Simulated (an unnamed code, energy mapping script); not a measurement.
# CrBr2: energy mapping under PBEsol+U (0.88 eV), part 2 of 3

Wanted: the magnetic order of CrBr2, its couplings and an estimate of its ordering temperature, by PBEsol+U (0.88 eV).

PBEsol with U = 0.88 eV on Cr d, ortho-atomic projectors; plane waves, U on orthogonalised atomic orbitals unless named otherwise, collinear spin, no spin–orbit coupling.

So far. Step 4 (Parallel start in cell A (6 atoms)): The run ends ferromagnetic.

## (5) Compensated +− start in cell A (6 atoms)

This order reverses 2 of the 2 neighbours at 3.66 Å, 2 of the 4 neighbours at 4.17 Å and 0 of the 2 neighbours at 6.51 Å, counted for an average magnetic atom.

File input.yaml:

```yaml
crystal:
  lattice:
    - [3.744669, -1.831055, 0.0]
    - [0.726847, 0.0, -6.465946]
    - [3.744669, 5.493165, 0.0]
  atoms:
    - { symbol: Cr, position: [0.0, 0.0, 0.0], spin: 3.0 }
    - { symbol: Cr, position: [0.5, 0.0, 0.5], spin: -3.0 }
    - { symbol: Br, position: [0.968661, 0.766772, 0.322887] }
    - { symbol: Br, position: [0.468661, 0.766772, 0.822887] }
    - { symbol: Br, position: [0.531339, 0.233228, 0.177113] }
    - { symbol: Br, position: [0.031339, 0.233228, 0.677113] }
magnetization:
  spin_polarized: true
kpoints:
  mp_grid: { grid: [7, 5, 4] }
hamiltonian:
  xc: pbesol
  hubbard:
    sites:
      - { species: Cr, l: d, u_eff: 0.88 }
      - { site: 0, l: d, u_eff: 0.88, starting_ns: [{ spin: up, occupation_matrix: cr1_major }, { spin: down, occupation_matrix: cr1_minor }] }
      - { site: 1, l: d, u_eff: 0.88, starting_ns: [{ spin: up, occupation_matrix: cr1_minor }, { spin: down, occupation_matrix: cr1_major }] }
    projectors: ortho-atomic
    occupation_matrices:
      cr1_major:
        matrix:
          - [0.992, 0.002, 0.0, 0.0, 0.0]
          - [0.002, 0.983, 0.0, -0.008, 0.0]
          - [0.0, 0.0, 0.537, 0.0, 0.277]
          - [0.0, -0.008, 0.0, 0.986, 0.0]
          - [0.0, 0.0, 0.277, 0.0, 0.825]
      cr1_minor:
        matrix:
          - [0.044, -0.008, 0.0, 0.004, 0.0]
          - [-0.008, 0.057, 0.0, 0.012, 0.0]
          - [0.0, 0.0, 0.161, 0.0, -0.075]
          - [0.004, 0.012, 0.0, 0.061, 0.0]
          - [0.0, 0.0, -0.075, 0.0, 0.087]
scf:
  occupations: { method: fermi_dirac, width: 0.05 }
output:
  eigenvalues: true
  write_density: true
  write_potential: true
  elf: true
  volumetric_format: npy
```

Run with:

```
$ dft run input.yaml --threads 4 --pin off --max-ram 8192MiB --backend cpu --events-out ev --progress --plain --runs-dir out
```

Numbers of over 12 decimals in the logs are rounded to 6 here.

The program printed:

```text
[...]
Crystal: 6 atoms, lattice volume = 177.340 Å³
Basis set: ecut = 420 eV, 3447 PW (Γ)
Bands: 38, of which v1, the nominal top of the filled ones, is band 28 counted from 1 (27 counted from 0)
Symmetry: 2 space group operations
[...]
k-points: 71 of 140
[...]
Starting moments: Σ|m| = 6 μB on 2 of 6 sites
Starting magnetic order: antiferromagnet; a translation exchanges its spin sublattices: spin-degenerate at every k-point
[...]
the translation (0.5, 0, 0.5) carries every atom to within crystal.symmetry.tolerance of an atom of its element with the starting moment reversed, but both spin channels are solved: the dense FFT box has an odd point count along it
SCF iter   1: F=—  HF=-17649.162741 eV  |F-HF|=—  |Δ(HF+E_count)|=         —  Δρ=4.94e-2 (↑4.94e-2 ↓4.94e-2)  dr2=2.41e1  dr2_m=1.17e0  M=0.000 μB ∫|m|=8.064 μB  β_m=1.00  ethr=3.10e-3  ⟨swp⟩=8.8  Hψ=25644  notcnv=0  defer=8
[...]
SCF iter  12: F=-17646.852467 eV  HF=-17646.852467 eV  |F-HF|=3.85e-8  |Δ(HF+E_count)|=   4.82e-8  Δρ=2.91e-6 (↑2.91e-6 ↓1.61e-6)  dr2=3.77e-8  dr2_m=1.78e-9  M=0.000 μB ∫|m|=8.386 μB  ethr=1.79e-10  ⟨swp⟩=2.0  Hψ=16336  notcnv=0
SCF 1 converged in 12 iterations: F = -17646.852467 eV  dr2 = 3.77e-8
[...]
SCF converged after 12 iterations
Magnetization: 0.0000 μB (28.0000 up, 28.0000 down)
Absolute magnetization: 8.3768 μB (∫|ρ↑−ρ↓|, with the PAW one-centre terms)
[...]
Per-site moments (μB) at R_I (Å): [(3.502812, 1.049847), (-3.502799, 1.049847), (-0.012845, 1.049847), (0.012845, 1.049847), (0.012845, 1.049847), (-0.012845, 1.049847)]
Free energy (F): -17646.852467 eV
[...]
Internal energy: -17646.852457 eV  (E = F + TS)
E sigma→0 (E₀):  -17646.852462 eV
Entropy (-TS):   -0.000010 eV (-0.002 meV/atom)
Fermi energy:    4.588905 eV
[...]
--- Specified on-site occupations, and those of the state reported ---
  electrons in the specified blocks: 9.4660 specified, 9.4882 found
[...]
--- Band table (eV; the first three rows and the last of 142) ---
  k-point 0 ↑: bands = [... 24 lower, 2.9176, 3.0592, 3.3796, 3.9546, 5.5349, 6.6876, 6.9625, 7.1682, ... 6 higher]
  k-point 1 ↑: bands = [... 24 lower, 3.0483, 3.0805, 3.4333, 3.9754, 5.3991, 6.9126, 7.0033, 7.2665, ... 6 higher]
  k-point 2 ↑: bands = [... 24 lower, 3.0566, 3.1457, 3.4731, 4.0006, 5.2979, 6.8602, 7.0827, 7.2876, ... 6 higher]
  k-point 70 ↓: bands = [... 24 lower, 3.1409, 3.2994, 3.3164, 4.0317, 5.1868, 6.9781, 7.1415, 7.2737, ... 6 higher]
Occupation matrices written to <dir>
```

Run time: 18 s. Hardware: 4 threads of Arm Neoverse V2, shared host; peak memory 1.1 GiB.

Spin moment in the sphere by atom:

| atom | spin moment in the sphere (μB) |
| --- | --- |
| Cr1 | 3.50 |
| Cr2 | -3.50 |
| Br3 | -0.01 |
| Br4 | 0.01 |
| Br5 | 0.01 |
| Br6 | -0.01 |

The run ends antiferromagnetic, 14.28 meV a magnetic atom below the parallel order of its cell.

Spin density in the bc plane at fractional x = 0.000, with atoms of Cr and Br within 0.2 Å of it.

Values in e/Å³, 10 rows by 16 columns, each cell a mean:
```
2.1 0.7 0.2 0.0 0.0 0.0 0.0 0.0 0.0 0.0 0.0 0.0 0.0 0.1 0.4 1.6
0.1 0.0 0.0 0.0 0.0 0.0 0.0 0.0 0.0 0.0 0.0 0.0 0.0 0.0 0.1 0.1
0.0 0.0 0.0 0.0 0.0 0.0 0.0 0.0 0.0 0.0 0.0 0.0 0.0 0.0 0.0 0.0
0.0 0.0 0.0 0.0 0.0 0.0 0.0 0.0 0.0 0.0 0.0 0.0 0.0 0.0 0.0 0.0
0.0 0.0 0.0 0.0 0.0 0.0 0.0 0.0 0.0 0.0 0.0 0.0 0.0 0.0 0.0 0.0
0.0 0.0 0.0 0.0 0.0 0.0 0.0 0.0 0.0 0.0 0.0 0.0 0.0 0.0 0.0 0.0
0.0 0.0 0.0 0.0 0.0 0.0 0.0 0.0 0.0 0.0 0.0 0.0 0.0 0.0 0.0 0.0
0.0 0.0 0.0 0.0 0.0 0.0 0.0 0.0 0.0 0.0 0.0 0.0 0.0 0.0 0.0 0.0
0.4 0.2 0.1 0.0 0.0 0.0 0.0 0.0 0.0 0.0 0.0 0.0 0.0 0.0 0.0 0.2
3.5 1.3 0.2 0.1 0.0 0.0 0.0 0.0 0.0 0.0 0.0 0.0 0.0 0.1 0.6 2.3
```
Columns run along b (6.5 Å), rows up along c (6.6 Å). Atoms in or near the plane, at fractional coordinates: Cr at (0.00, 0.00), Br at (0.77, 0.32), Br at (0.23, 0.68).

ELF in the bc plane at fractional x = 0.000, with atoms of Cr and Br within 0.2 Å of it. It is the smooth field of the valence electrons, not physical close to the nuclei.

Ten even steps from '_' (0.00) to '@' (0.93), each cell a mean:
```
@@##--......________________..::++%%
++::..--====--..____________....::++
..::++##%%%%##++..____________......
::**%%@@%%@@@@##==________________..
==%%%%++::++@@@@**..______________..
==%%%%::__::@@@@##::______________..
==##%%++::++@@@@**..________________
::**%%@@%%@@@@%%==______::::::..____
__--**%%%%%%##++..__..==**####++--__
____::--====--..____==%%@@@@@@%%**--
..________________::##@@@@****%%%%++
::________________==%%@@**____**%%**
::________________==%%@@##..__++%%##
::________________::##@@@@****%%%%++
......____________..==##%%@@@@%%**::
--::....____________..==++****==..::
%%**::....______________..::::..--##
@@%%==....__________________..::**@@
```
Columns run along b (6.5 Å), rows up along c (6.6 Å). Atoms in or near the plane, at fractional coordinates: Cr at (0.00, 0.00), Br at (0.77, 0.32), Br at (0.23, 0.68).

## (6) Order 3: parallel, cell B of 6 atoms

The parallel order again, as the reference for this cell.

This run holds the same structure in another cell (a 4.168 → 3.662 Å, b 6.507 → 7.367 Å, c 6.648 → 7.489 Å, α 86.4 → 114.2°, β 81.8 → 90.0°, γ 84.2 → 104.4°).

File input.yaml:

```yaml
crystal:
  lattice:
    - [0.0, -3.66211, 0.0]
    - [-3.017822, 1.831055, -6.465946]
    - [7.489338, 0.0, 0.0]
  atoms:
    - { symbol: Cr, position: [0.0, 0.0, 0.0], spin: 3.0 }
    - { symbol: Cr, position: [0.5, 0.0, 0.5], spin: 3.0 }
    - { symbol: Br, position: [0.883386, 0.766772, 0.52916] }
    - { symbol: Br, position: [0.383386, 0.766772, 0.02916] }
    - { symbol: Br, position: [0.616614, 0.233228, 0.97084] }
    - { symbol: Br, position: [0.116614, 0.233228, 0.47084] }
magnetization:
  spin_polarized: true
kpoints:
  mp_grid: { grid: [8, 8, 4] }
hamiltonian:
  xc: pbesol
  hubbard:
    sites:
      - { species: Cr, l: d, u_eff: 0.88 }
      - { site: 0, l: d, u_eff: 0.88, starting_ns: [{ spin: up, occupation_matrix: cr1_major }, { spin: down, occupation_matrix: cr1_minor }] }
      - { site: 1, l: d, u_eff: 0.88, starting_ns: [{ spin: up, occupation_matrix: cr1_major }, { spin: down, occupation_matrix: cr1_minor }] }
    projectors: ortho-atomic
    occupation_matrices:
      cr1_major:
        matrix:
          - [0.992, 0.002, 0.0, 0.0, 0.0]
          - [0.002, 0.983, 0.0, -0.008, 0.0]
          - [0.0, 0.0, 0.537, 0.0, 0.277]
          - [0.0, -0.008, 0.0, 0.986, 0.0]
          - [0.0, 0.0, 0.277, 0.0, 0.825]
      cr1_minor:
        matrix:
          - [0.044, -0.008, 0.0, 0.004, 0.0]
          - [-0.008, 0.057, 0.0, 0.012, 0.0]
          - [0.0, 0.0, 0.161, 0.0, -0.075]
          - [0.004, 0.012, 0.0, 0.061, 0.0]
          - [0.0, 0.0, -0.075, 0.0, 0.087]
scf:
  occupations: { method: fermi_dirac, width: 0.05 }
output:
  eigenvalues: true
```

The program printed:

```text
[...]
Crystal: 6 atoms, lattice volume = 177.340 Å³
Basis set: ecut = 420 eV, 3457 PW (Γ)
Bands: 38, of which v1, the nominal top of the filled ones, is band 28 counted from 1 (27 counted from 0)
Symmetry: 8 space group operations
[...]
k-points: 78 of 256
[...]
Starting moments: Σ|m| = 6 μB on 2 of 6 sites
[...]
k-point 0 ↑: bands = [... 24 lower, 2.5635, 2.6005, 3.0150, 3.1968, 3.2061, 3.4374, 4.1595, 4.2438, ... 6 higher]
  k-point 1 ↑: bands = [... 24 lower, 2.5684, 2.6131, 3.0671, 3.1947, 3.4482, 3.4996, 4.0109, 4.0719, ... 6 higher]
  k-point 2 ↑: bands = [... 24 lower, 2.5871, 2.5871, 3.1493, 3.1493, 3.6983, 3.6983, 3.7675, 3.7675, ... 6 higher]
  k-point 77 ↓: bands = [... 24 lower, 6.7404, 6.7404, 7.4423, 7.4423, 7.4732, 7.4732, 7.6992, 7.6992, ... 6 higher]
Occupation matrices written to <dir>
[key lines of the parts left out:]
SCF converged after 12 iterations
Magnetization: 8.0000 μB (32.0000 up, 24.0000 down)
Free energy (F): -17646.823866 eV
Fermi energy:    4.643280 eV
```

The job ended after 13 s (4 threads; peak memory 1.1 GiB).

The run ends ferromagnetic. For each magnetic atom its energy differs from the parallel run of the first cell by 0.03 meV, an error that one common reference would have brought in.

## (7) Compensated +− start in cell B (6 atoms)

This order reverses 0 of the 2 neighbours at 3.66 Å, 4 of the 4 neighbours at 4.17 Å and 2 of the 2 neighbours at 6.51 Å, counted for an average magnetic atom.

Edit input.yaml of step 6 so:

```diff
@@ -7,3 +7,3 @@
     - { symbol: Cr, position: [0.0, 0.0, 0.0], spin: 3.0 }
-    - { symbol: Cr, position: [0.5, 0.0, 0.5], spin: 3.0 }
+    - { symbol: Cr, position: [0.5, 0.0, 0.5], spin: -3.0 }
     - { symbol: Br, position: [0.883386, 0.766772, 0.52916] }
@@ -22,3 +22,3 @@
       - { site: 0, l: d, u_eff: 0.88, starting_ns: [{ spin: up, occupation_matrix: cr1_major }, { spin: down, occupation_matrix: cr1_minor }] }
-      - { site: 1, l: d, u_eff: 0.88, starting_ns: [{ spin: up, occupation_matrix: cr1_major }, { spin: down, occupation_matrix: cr1_minor }] }
+      - { site: 1, l: d, u_eff: 0.88, starting_ns: [{ spin: up, occupation_matrix: cr1_minor }, { spin: down, occupation_matrix: cr1_major }] }
     projectors: ortho-atomic
```

The program printed:

```text
[...]
Crystal: 6 atoms, lattice volume = 177.340 Å³
Basis set: ecut = 420 eV, 3457 PW (Γ)
Bands: 38, of which v1, the nominal top of the filled ones, is band 28 counted from 1 (27 counted from 0)
Symmetry: 4 space group operations
[...]
k-points: 78 of 256
[...]
Starting moments: Σ|m| = 6 μB on 2 of 6 sites
[...]
k-point 0 ↑: bands = [... 24 lower, 2.5820, 3.1177, 3.6523, 3.9112, 5.5163, 6.3853, 6.8887, 7.3612, ... 6 higher]
  k-point 1 ↑: bands = [... 24 lower, 2.5866, 3.1324, 3.7004, 3.8446, 5.5218, 6.3783, 7.3049, 7.3584, ... 6 higher]
  k-point 2 ↑: bands = [... 24 lower, 2.5826, 3.1461, 3.7130, 3.7749, 5.5274, 6.3714, 7.3551, 7.4739, ... 6 higher]
  k-point 77 ↓: bands = [... 24 lower, 2.9447, 3.0301, 3.5862, 3.9354, 5.5346, 7.0669, 7.2089, 7.4317, ... 6 higher]
Occupation matrices written to <dir>
[key lines of the parts left out:]
SCF converged after 11 iterations
Magnetization: -0.0000 μB (28.0000 up, 28.0000 down)
Free energy (F): -17646.848071 eV
Fermi energy:    4.532187 eV
```

Wall time 12 s (4 threads); peak memory 1.1 GiB.

The run ends antiferromagnetic, 12.11 meV a magnetic atom below the parallel order of its cell.

## (8) Order 5: parallel, cell C of 6 atoms

The parallel order again, as the reference for this cell.

This run holds the same structure in another cell (b 7.367 → 4.168 Å, c 7.489 → 13.013 Å, α 114.2 → 95.8°, γ 104.4 → 116.1°).

File input.yaml:

```yaml
crystal:
  lattice:
    - [0.0, -3.66211, 0.0]
    - [-3.744669, 1.831055, 0.0]
    - [1.453694, 0.0, -12.931892]
  atoms:
    - { symbol: Cr, position: [0.0, 0.0, 0.5], spin: 3.0 }
    - { symbol: Cr, position: [0.0, 0.0, 0.0], spin: 3.0 }
    - { symbol: Br, position: [0.354226, 0.708452, 0.383386] }
    - { symbol: Br, position: [0.354226, 0.708452, 0.883386] }
    - { symbol: Br, position: [0.645774, 0.291548, 0.116614] }
    - { symbol: Br, position: [0.645774, 0.291548, 0.616614] }
magnetization:
  spin_polarized: true
kpoints:
  mp_grid: { grid: [8, 8, 3] }
hamiltonian:
  xc: pbesol
  hubbard:
    sites:
      - { species: Cr, l: d, u_eff: 0.88 }
      - { site: 0, l: d, u_eff: 0.88, starting_ns: [{ spin: up, occupation_matrix: cr1_major }, { spin: down, occupation_matrix: cr1_minor }] }
      - { site: 1, l: d, u_eff: 0.88, starting_ns: [{ spin: up, occupation_matrix: cr1_major }, { spin: down, occupation_matrix: cr1_minor }] }
    projectors: ortho-atomic
    occupation_matrices:
      cr1_major:
        matrix:
          - [0.992, 0.002, 0.0, 0.0, 0.0]
          - [0.002, 0.983, 0.0, -0.008, 0.0]
          - [0.0, 0.0, 0.537, 0.0, 0.277]
          - [0.0, -0.008, 0.0, 0.986, 0.0]
          - [0.0, 0.0, 0.277, 0.0, 0.825]
      cr1_minor:
        matrix:
          - [0.044, -0.008, 0.0, 0.004, 0.0]
          - [-0.008, 0.057, 0.0, 0.012, 0.0]
          - [0.0, 0.0, 0.161, 0.0, -0.075]
          - [0.004, 0.012, 0.0, 0.061, 0.0]
          - [0.0, 0.0, -0.075, 0.0, 0.087]
scf:
  occupations: { method: fermi_dirac, width: 0.05 }
output:
  eigenvalues: true
```

The program printed:

```text
[...]
Crystal: 6 atoms, lattice volume = 177.340 Å³
Basis set: ecut = 420 eV, 3427 PW (Γ)
Bands: 38, of which v1, the nominal top of the filled ones, is band 28 counted from 1 (27 counted from 0)
Symmetry: 8 space group operations
[...]
k-points: 57 of 192
[...]
Starting moments: Σ|m| = 6 μB on 2 of 6 sites
[...]
k-point 0 ↑: bands = [... 24 lower, 2.6005, 2.6534, 3.0137, 3.0150, 3.1968, 3.2150, 4.1595, 4.2264, ... 6 higher]
  k-point 1 ↑: bands = [... 24 lower, 2.6325, 2.6501, 3.0141, 3.0147, 3.2040, 3.2124, 4.1789, 4.2117, ... 6 higher]
  k-point 2 ↑: bands = [... 24 lower, 2.6314, 2.6580, 3.0659, 3.0673, 3.4705, 3.4940, 3.9763, 3.9866, ... 6 higher]
  k-point 56 ↓: bands = [... 24 lower, 7.0553, 7.0875, 7.3193, 7.3496, 7.4368, 7.4417, 7.5993, 7.6097, ... 6 higher]
Occupation matrices written to <dir>
[key lines of the parts left out:]
SCF converged after 12 iterations
Magnetization: 8.0000 μB (32.0000 up, 24.0000 down)
Free energy (F): -17646.823888 eV
Fermi energy:    4.642821 eV
```

Wall time 11 s (4 threads); peak memory 0.94 GiB; 43 s of CPU time.

The run ends ferromagnetic. For each magnetic atom its energy differs from the parallel run of the first cell by 0.02 meV, an error that one common reference would have brought in.

## (9) Order 6: compensated +−, cell C of 6 atoms

This order reverses 0 of the 2 neighbours at 3.66 Å, 0 of the 4 neighbours at 4.17 Å and 2 of the 2 neighbours at 6.51 Å, counted for an average magnetic atom.

Edit input.yaml of step 8 so:

```diff
@@ -7,3 +7,3 @@
     - { symbol: Cr, position: [0.0, 0.0, 0.5], spin: 3.0 }
-    - { symbol: Cr, position: [0.0, 0.0, 0.0], spin: 3.0 }
+    - { symbol: Cr, position: [0.0, 0.0, 0.0], spin: -3.0 }
     - { symbol: Br, position: [0.354226, 0.708452, 0.383386] }
@@ -22,3 +22,3 @@
       - { site: 0, l: d, u_eff: 0.88, starting_ns: [{ spin: up, occupation_matrix: cr1_major }, { spin: down, occupation_matrix: cr1_minor }] }
-      - { site: 1, l: d, u_eff: 0.88, starting_ns: [{ spin: up, occupation_matrix: cr1_major }, { spin: down, occupation_matrix: cr1_minor }] }
+      - { site: 1, l: d, u_eff: 0.88, starting_ns: [{ spin: up, occupation_matrix: cr1_minor }, { spin: down, occupation_matrix: cr1_major }] }
     projectors: ortho-atomic
```

The program printed:

```text
[...]
Crystal: 6 atoms, lattice volume = 177.340 Å³
Basis set: ecut = 420 eV, 3427 PW (Γ)
Bands: 38, of which v1, the nominal top of the filled ones, is band 28 counted from 1 (27 counted from 0)
Symmetry: 4 space group operations
[...]
k-points: 57 of 192
[...]
Starting moments: Σ|m| = 6 μB on 2 of 6 sites
[...]
k-point 0 ↑: bands = [... 24 lower, 2.6284, 3.0146, 3.2060, 4.1928, 5.6050, 6.5128, 6.7785, 7.2292, ... 6 higher]
  k-point 1 ↑: bands = [... 24 lower, 2.6413, 3.0146, 3.2084, 4.1954, 5.6056, 6.5152, 6.8620, 7.2289, ... 6 higher]
  k-point 2 ↑: bands = [... 24 lower, 2.6449, 3.0668, 3.4840, 3.9808, 5.5942, 6.4798, 7.1122, 7.3029, ... 6 higher]
  k-point 56 ↓: bands = [... 24 lower, 2.9561, 3.0382, 3.6266, 3.8914, 5.5489, 7.0735, 7.3387, 7.4408, ... 6 higher]
Occupation matrices written to <dir>
[key lines of the parts left out:]
SCF converged after 12 iterations
Magnetization: 0.0000 μB (28.0000 up, 28.0000 down)
Free energy (F): -17646.823188 eV
Fermi energy:    4.675833 eV
```

Wall time 6.2 s (4 threads); peak memory 0.91 GiB.

The run ends antiferromagnetic, 0.34 meV a magnetic atom above the parallel order of its cell.

(Continued in part 3 of 3.)

[Logs and program files are shortened in this print: banners, set-up blocks, solver, clock and traceback lines can be left out without a mark of their own.]

[Logs are printed without paths, hosts, clocks, repeated set-up lines and the standing remarks that a program may print on its own settings, such as how far it seeks lower states.]

[Hosts, paths, dates, database ids (printed as entryN), source tags and the programs' standing remarks are cut or masked in the printed files.]

[Where a cell is said to come from a database of computed structures, the database is the Materials Project.]
